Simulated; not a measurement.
## SrZrO3 (model cell, started as cubic perovskite with Zr in the octahedra): a soft mode frozen in

Which phase does SrZrO3 (model cell, started as cubic perovskite with Zr in the octahedra) fall into along its unstable mode, and how much energy does it gain?

Calculated with an electronic-structure code; DFT LDA, scalar-relativistic, plane waves, PAW; PAW set soft_1.

This is a report of a sequence of runs, with most program output left out.

The structure was built from a prototype and need not be the compound's stable phase.

### Step 1. Starting point

Symmetry: Pm-3m, No. 221, cubic system. The conventional cell has a = 4.096 Å, b = 4.096 Å, c = 4.096 Å, α = 90.00°, β = 90.00°, γ = 90.00°. Nearest to Sr lie 12 O at 2.90 Å. Zr has 6 O at 2.05 Å nearest. Nearest to O lie 2 Zr at 2.05 Å and 4 Sr at 2.90 Å. Farther neighbours and most contacts between anions are not listed.

### Step 2. Phonons on a q mesh

The cell comes from relaxations at this level that are not shown. Stability and thermal properties need the whole zone. Linear response on a 4×4×4 q mesh gives force constants as far as a supercell of that size would, and the tensors from the zone-centre run are typed in so that the long-range dipole term is interpolated apart.

File input.yaml:

```yaml
crystal:
  lattice:
    - [4.0956561794, 0.0, 0.0]
    - [0.0, 4.0956561794, 0.0]
    - [0.0, 0.0, 4.0956561794]
  atoms:
    - { symbol: Sr, position: [0.0, 0.0, 0.0] }
    - { symbol: Zr, position: [0.5, 0.5, 0.5] }
    - { symbol: O, position: [0.5, 0.5, 0.0] }
    - { symbol: O, position: [0.5, 0.0, 0.5] }
    - { symbol: O, position: [0.0, 0.5, 0.5] }
kpoints:
  mp_grid: { grid: [8, 8, 8] }
hamiltonian:
  xc: lda
  pseudopotentials: { kind: paw, paw: { folder: soft_1 }, xc_functional: pbe }
scf:
  occupations: { method: fixed }
output:
  eigenvalues: true
phonons:
  method: dfpt
  qmesh: [4, 4, 4]
  temperatures: { t_max: 1000, t_step: 50 }
  qpath:
    path:
      - [[0.0, 0.0, 0.0], [0.0, 0.5, 0.0], [0.5, 0.5, 0.0], [0.0, 0.0, 0.0], [0.5, 0.5, 0.5], [0.0, 0.5, 0.0]]
      - [[0.5, 0.5, 0.5], [0.5, 0.5, 0.0]]
    npoints: 10
  non_analytic_term:
    high_frequency_dielectric_tensor: [[4.6136, 0.0, 0.0], [0.0, 4.6136, 0.0], [0.0, 0.0, 4.6136]]
    born_effective_charges:
      - { species: Sr, tensor: [[2.5732, 0.0, 0.0], [0.0, 2.5732, 0.0], [0.0, 0.0, 2.5732]] }
      - { species: Zr, tensor: [[5.9955, 0.0, 0.0], [0.0, 5.9955, 0.0], [0.0, 0.0, 5.9955]] }
      - { species: O, tensor: [[-1.8704, 0.0, 0.0], [0.0, -1.8704, 0.0], [0.0, 0.0, -4.8279]] }
      - { species: O, tensor: [[-1.8704, 0.0, 0.0], [0.0, -4.8279, 0.0], [0.0, 0.0, -1.8704]] }
      - { species: O, tensor: [[-4.8279, 0.0, 0.0], [0.0, -1.8704, 0.0], [0.0, 0.0, -1.8704]] }
    source: "zone-centre run at this cell"
```

Run with:

```
$ dft run input.yaml --threads 4 --pin off --max-ram 16384MiB --backend cpu --events-out ev --progress --plain --runs-dir out
```

The job ended after 4.6 min (4 threads of Intel Xeon 6975P-C (Granite Rapids), shared host; peak memory 2.2 GiB).

This step gave:

```
gap on the k-mesh                                       : 3.329 eV
volume per atom                                         : 13.74 Å³
sum-rule residual before enforcement                    : 5.89e-5 eV/Å²
lowest frequency on the path                            : -194.6 cm⁻¹
point group                                             : m-3m
highest frequency on the path or at a solved wavevector : 876.0 cm⁻¹
highest optical mode at the zone centre (no LO-TO term) : 593.3 cm⁻¹
lowest optical zone-centre mode                         : -95.58 cm⁻¹
lowest mode on the q mesh (acoustic modes at Γ apart)   : -194.6 cm⁻¹
```

Frequencies (cm⁻¹) solved at each irreducible wavevector; negative means imaginary. Frequencies by wavevector, by row:

```
q in reciprocal lattice units  star  mode 1  mode 2  mode 3  mode 4  mode 13  mode 14  mode 15
                        0 0 0     1   -95.6   -95.6   -95.6       0    593.3    593.3    593.3
                     0 0 0.25     6   -64.3   -64.3    38.1    38.1    590.1    590.1    797.7
                     0 0 -0.5     3    26.7    26.7    38.5    38.5    586.5    586.5    805.1
                  0 0.25 0.25    12  -104.7   -60.6   -18.9    68.8    586.9    623.9    818.5
                  0 0.25 -0.5    12  -122.8   -31.8   -22.4    46.3    583.4    629.1    829.5
                  0 -0.5 -0.5     3  -182.9     -66     -66    59.7    580.1    642.9    847.3
               0.25 0.25 0.25     8    -118   -89.5   -89.5      49    619.5    619.5    837.3
               0.25 0.25 -0.5    12  -140.7  -105.9     -90    42.5    615.1    629.3    848.9
               0.25 -0.5 -0.5     6  -188.7    -128    -128    54.9    616.4    637.6    863.3
               -0.5 -0.5 -0.5     1  -194.6  -194.6  -194.6    54.4    632.2    632.2      876
```

Interpolated from a 4×4×4 q mesh, with the LO-TO term (at Γ the limit along the path; where Γ stands inside the path, tables give the limit on arrival). Phonon branches along the path, in cm⁻¹:

```
    point  branch 1  branch 2  branch 3  branch 4  branch 12  branch 13  branch 14  branch 15
        Γ       -96       -96         0         0        340        593        593        785
  halfway       -64       -64        38        38        374        590        590        798
        X        27        27        38        38        411        586        586        805
  halfway      -123       -32       -22        46        399        583        629        830
        M      -183       -66       -66        60        374        580        643        847
  halfway      -105       -61       -19        69        375        587        624        818
        Γ       -96       -96         0         0        340        593        593        785
  halfway      -118       -90       -90        49        372        620        620        837
        R      -195      -195      -195        54        352        632        632        876
  halfway      -141      -106       -90        42        388        615        629        849
        X        27        27        38        38        411        586        586        805
jump to R      -195      -195      -195        54        352        632        632        876
  halfway      -189      -128      -128        55        363        616        638        863
        M      -183       -66       -66        60        374        580        643        847
```

Symmetry leaves 10 wavevectors to solve. The lowest mode among them, the acoustic zeros apart, lies at q = (-0.5, -0.5, -0.5) and is imaginary, 194.6i cm⁻¹, so the energy falls along it.

### Step 3. The mode frozen in, largest atomic shift 0 Å

The mode followed lies at q = (0.25, -0.5, -0.5) with frequency 188.7i cm⁻¹, one of the unstable modes though not the softest. At small amplitude the distorted cell has space group no. 140 by a symmetry search on the positions. The undistorted cell that holds it gives the zero of energy on the same k mesh.

System of this step: SrZrO3 (model cell, started as cubic perovskite with Zr in the octahedra). Symmetry: Pm-3m, No. 221, cubic system. Conventional cell: a = 4.096 Å, b = 4.096 Å, c = 4.096 Å, α = 90.00°, β = 90.00°, γ = 90.00°. Nearest to Sr lie 12 O at 2.90 Å. Nearest to Zr lie 6 O at 2.05 Å. O has 2 Zr at 2.05 Å and 4 Sr at 2.90 Å nearest. Nearest to O lie 2 Zr at 2.05 Å and 4 Sr at 2.90 Å. Farther neighbours and most contacts between anions are not listed.

File input.yaml:

```yaml
crystal:
  lattice:
    - [0.0, -4.0956561794, -4.0956561794]
    - [0.0, -4.0956561794, 4.0956561794]
    - [-8.1913123588, -4.0956561794, 0.0]
  atoms:
    - { symbol: Sr, position: [0.75, 0.75, 0.5] }
    - { symbol: Sr, position: [0.25, 0.25, 0.5] }
    - { symbol: Sr, position: [0.5, 0.5, 0.0] }
    - { symbol: Sr, position: [0.0, 0.0, 0.0] }
    - { symbol: Zr, position: [0.375, 0.875, 0.25] }
    - { symbol: Zr, position: [0.875, 0.375, 0.25] }
    - { symbol: Zr, position: [0.125, 0.625, 0.75] }
    - { symbol: Zr, position: [0.625, 0.125, 0.75] }
    - { symbol: O, position: [0.625, 0.625, 0.25] }
    - { symbol: O, position: [0.125, 0.125, 0.25] }
    - { symbol: O, position: [0.375, 0.375, 0.75] }
    - { symbol: O, position: [0.875, 0.875, 0.75] }
    - { symbol: O, position: [0.625, 0.125, 0.25] }
    - { symbol: O, position: [0.125, 0.625, 0.25] }
    - { symbol: O, position: [0.375, 0.875, 0.75] }
    - { symbol: O, position: [0.875, 0.375, 0.75] }
    - { symbol: O, position: [0.25, 0.75, 0.5] }
    - { symbol: O, position: [0.75, 0.25, 0.5] }
    - { symbol: O, position: [0.0, 0.5, 0.0] }
    - { symbol: O, position: [0.5, 0.0, 0.0] }
kpoints:
  mp_grid: { grid: [4, 4, 4] }
hamiltonian:
  xc: lda
  pseudopotentials: { kind: paw, paw: { folder: soft_1 }, xc_functional: pbe }
scf:
  occupations: { method: gaussian, width: 0.02 }
output:
  forces: true
  stress: true
  eigenvalues: true
```

Wall time 4.2 s (4 threads); peak memory 1 GiB; 15 s of CPU time.

Numbers from this step:

- pressure: -0.001849 GPa
- energy from the undistorted cell: 0 meV/atom

At this level the gap is 3.33 eV on the k-mesh of the self-consistent run, which can miss the band edges.

### Step 4. The mode frozen in, largest atomic shift 0.45 Å

The atoms are moved along the unstable eigenvector, the largest shift by 0.45 Å, with the cell fixed.

input.yaml, as its differences from that of step 3:

```diff
@@ -14,10 +14,10 @@
     - { symbol: Zr, position: [0.625, 0.125, 0.75] }
-    - { symbol: O, position: [0.625, 0.625, 0.25] }
-    - { symbol: O, position: [0.125, 0.125, 0.25] }
-    - { symbol: O, position: [0.375, 0.375, 0.75] }
-    - { symbol: O, position: [0.875, 0.875, 0.75] }
-    - { symbol: O, position: [0.625, 0.125, 0.25] }
-    - { symbol: O, position: [0.125, 0.625, 0.25] }
-    - { symbol: O, position: [0.375, 0.875, 0.75] }
-    - { symbol: O, position: [0.875, 0.375, 0.75] }
+    - { symbol: O, position: [0.570063748, 0.570063748, 0.25] }
+    - { symbol: O, position: [0.179936252, 0.179936252, 0.25] }
+    - { symbol: O, position: [0.429936252, 0.429936252, 0.75] }
+    - { symbol: O, position: [0.820063748, 0.820063748, 0.75] }
+    - { symbol: O, position: [0.679936252, 0.070063748, 0.25] }
+    - { symbol: O, position: [0.070063748, 0.679936252, 0.25] }
+    - { symbol: O, position: [0.320063748, 0.929936252, 0.75] }
+    - { symbol: O, position: [0.929936252, 0.320063748, 0.75] }
     - { symbol: O, position: [0.25, 0.75, 0.5] }
```

The job ended after 4 s (4 threads; peak memory 1 GiB).

Numbers from this step:

```
pressure                         : -3.624 GPa
gap on the k-mesh                : 3.442 eV
energy from the undistorted cell : -41.54 meV/atom
```

The energy, extrapolated to zero smearing, is -41.54 meV/atom against the undistorted cell.

The run ends at a pressure of -3.62 GPa, with forces up to 0.049 eV/Å.

### Step 5. Energy along the mode, all amplitudes (two of the runs are shown above)

An imaginary frequency means negative curvature, so the energy should fall and then rise again as anharmonic terms take over.

Numbers from this step:

```yaml
depth_at_the_lowest_point_sampled: 41.54 meV/atom
largest_atomic_shift_at_that_point: 0.45 Å
```

Table of energy from the parent by largest atomic shift:

```
largest atomic shift (Å)  energy from the parent (meV/atom)
                   0.000                                  0
                   0.040                             -0.668
                   0.080                              -2.63
                   0.140                              -7.76
                   0.220                              -17.6
                   0.320                              -31.2
                   0.450                              -41.5
                   0.600                              -23.4
```

Displacement at unit largest shift by atom:

```
atom  x (Å)  y (Å)  z (Å)  size
 Sr1   0.00   0.00   0.00  0.00
 Sr2   0.00   0.00   0.00  0.00
 Sr3   0.00   0.00   0.00  0.00
 Sr4   0.00   0.00   0.00  0.00
 Zr5   0.00   0.00   0.00  0.00
 Zr6   0.00   0.00   0.00  0.00
 Zr7   0.00   0.00   0.00  0.00
 Zr8   0.00   0.00   0.00  0.00
  O9   0.00   1.00   0.00  1.00
 O10   0.00  -1.00   0.00  1.00
 O11   0.00  -1.00   0.00  1.00
 O12   0.00   1.00   0.00  1.00
 O13   0.00   0.00  -1.00  1.00
 O14   0.00   0.00   1.00  1.00
 O15   0.00   0.00   1.00  1.00
 O16   0.00   0.00  -1.00  1.00
 O17   0.00   0.00   0.00  0.00
 O18   0.00   0.00   0.00  0.00
 O19   0.00   0.00   0.00  0.00
 O20   0.00   0.00   0.00  0.00
```

The lowest of the steps tried is at 0.45 Å, 41.5 meV/atom below the parent; the bottom of the well need not coincide with a step.

### Step 6. Relaxing from the distorted cell

Starting from the lowest point found, all atoms and the cell are let go, so that strain and other modes of the same symmetry can join in.

input.yaml, as its differences from that of step 4:

```diff
@@ -32,3 +32,3 @@
 scf:
-  occupations: { method: gaussian, width: 0.02 }
+  occupations: { method: fixed }
 output:
@@ -37 +37,6 @@
   eigenvalues: true
+relax:
+  adjacent_minimum: "off"
+  f_tol: 0.002
+  max_steps: 120
+  cell: { stress_tol: 0.03 }
```

Elapsed: 30 s, on 4 threads; peak memory 1.1 GiB; 1.9 min of CPU time.

The steps of the relaxation:

```
step  energy less that of the first step (eV)  largest force component (eV/Å)  pressure (GPa)  volume (Å³)
   1                                   0.0000                          0.0494           -3.62       274.81
   2                                  -0.1918                          0.0484            2.32       264.08
   3                                  -0.2095                          0.0065            0.13       267.03
   4                                  -0.2099                          0.0038            0.00       267.11
   5                                  -0.2098                          0.0008            0.00       267.12
  6*                                  -0.1940                          0.0006           -0.11       267.12
   7                                  -0.1947                          0.0011            0.00       266.92
  8*                                  -0.1942                          0.0011            0.00       266.92
```

Relaxation steps marked * repeat the geometry before them on a plane-wave basis chosen anew for their cell, so energy and pressure can jump there.

Forces are held to the 16 operations that the run works with; a distortion that breaks them can't arise in this run.

```
conventional cell, symmetrised  before   after  change
                         a (Å)   5.792   5.680  -1.9 %
                         b (Å)   5.792   5.680  -1.9 %
                         c (Å)  16.383  16.548  +1.0 %
              volume (Å³/atom)   13.74   13.35  -2.9 %
```

The atoms that moved most (Å, as changes of fractional coordinates times the final cell):

```
atom      dx      dy      dz  length
  O9  -0.005   0.059   0.000   0.059
 O15   0.005   0.000   0.059   0.059
 O10  -0.005  -0.059   0.000   0.059
 O16   0.005   0.000  -0.059   0.059
 O11   0.005  -0.059   0.000   0.059
 O14  -0.005   0.000   0.059   0.059
 O13  -0.005   0.000  -0.059   0.059
 O12   0.005   0.059   0.000   0.059
```

Numbers from this step:

- pressure: 0.001149 GPa
- gap on the k-mesh: 3.499 eV
- volume per atom: 13.35 Å³

The distorted start has space group I4/mcm; the relaxation ends in I4/mcm.

### Step 7. The new phase in its own primitive cell

The relaxed structure is symmetrised, reduced to its primitive cell and relaxed tightly, as its phonons need.

File input.yaml:

```yaml
crystal:
  lattice:
    - [-2.8398623425, 2.8398623425, 8.274113494]
    - [2.8398623425, -2.8398623425, 8.274113494]
    - [2.8398623425, 2.8398623425, -8.274113494]
  atoms:
    - { symbol: Sr, position: [0.75, 0.25, 0.5] }
    - { symbol: Sr, position: [0.25, 0.75, 0.5] }
    - { symbol: Sr, position: [0.0, 0.5, 0.5] }
    - { symbol: Sr, position: [0.5, 0.0, 0.5] }
    - { symbol: Zr, position: [0.6251972269, 0.6251972269, 0.0] }
    - { symbol: Zr, position: [0.1251972269, 0.1251972269, 0.0] }
    - { symbol: Zr, position: [0.8748027731, 0.8748027731, 0.0] }
    - { symbol: Zr, position: [0.3748027731, 0.3748027731, 0.0] }
    - { symbol: O, position: [0.312965081, 0.812965081, 0.875360761] }
    - { symbol: O, position: [0.9376043201, 0.4376043201, 0.124639239] }
    - { symbol: O, position: [0.687034919, 0.187034919, 0.124639239] }
    - { symbol: O, position: [0.0623956799, 0.5623956799, 0.875360761] }
    - { symbol: O, position: [0.812965081, 0.9376043201, 0.5] }
    - { symbol: O, position: [0.4376043201, 0.312965081, 0.5] }
    - { symbol: O, position: [0.187034919, 0.0623956799, 0.5] }
    - { symbol: O, position: [0.5623956799, 0.687034919, 0.5] }
    - { symbol: O, position: [0.75, 0.75, 0.0] }
    - { symbol: O, position: [0.25, 0.25, 0.0] }
    - { symbol: O, position: [0.0, 0.0, 0.0] }
    - { symbol: O, position: [0.5, 0.5, 0.0] }
kpoints:
  mp_grid: { grid: [6, 6, 6] }
hamiltonian:
  xc: lda
  pseudopotentials: { kind: paw, paw: { folder: soft_1 }, xc_functional: pbe }
scf:
  occupations: { method: fixed }
output:
  forces: true
  stress: true
  eigenvalues: true
relax:
  adjacent_minimum: "off"
  f_tol: 0.001
  max_steps: 60
  cell: { stress_tol: 0.01 }
```

Run time: 24 s. Hardware: 4 threads; peak memory 1.3 GiB; 93 s of CPU time.

Little changed from the start: no atom moved by 0.005 Å and no cell edge by 0.1 %.

This step gave:

| Quantity | Value |
| --- | --- |
| pressure | 2.18e-4 GPa |
| direct gap on mesh | 3.528 eV |

The largest force component left is 0.17 meV/Å and the pressure is 0.000 GPa, within the tolerances set. The cell now holds 13.35 Å³/atom.

(Continued in part 2 of 2.)

[Logs are printed without paths, hosts, clocks, repeated set-up lines and the standing remarks that a program may print on its own settings, such as how far it seeks lower states.]

[Hosts, paths, dates, database ids (printed as entryN), source tags and the programs' standing remarks are cut or masked in the printed files.]
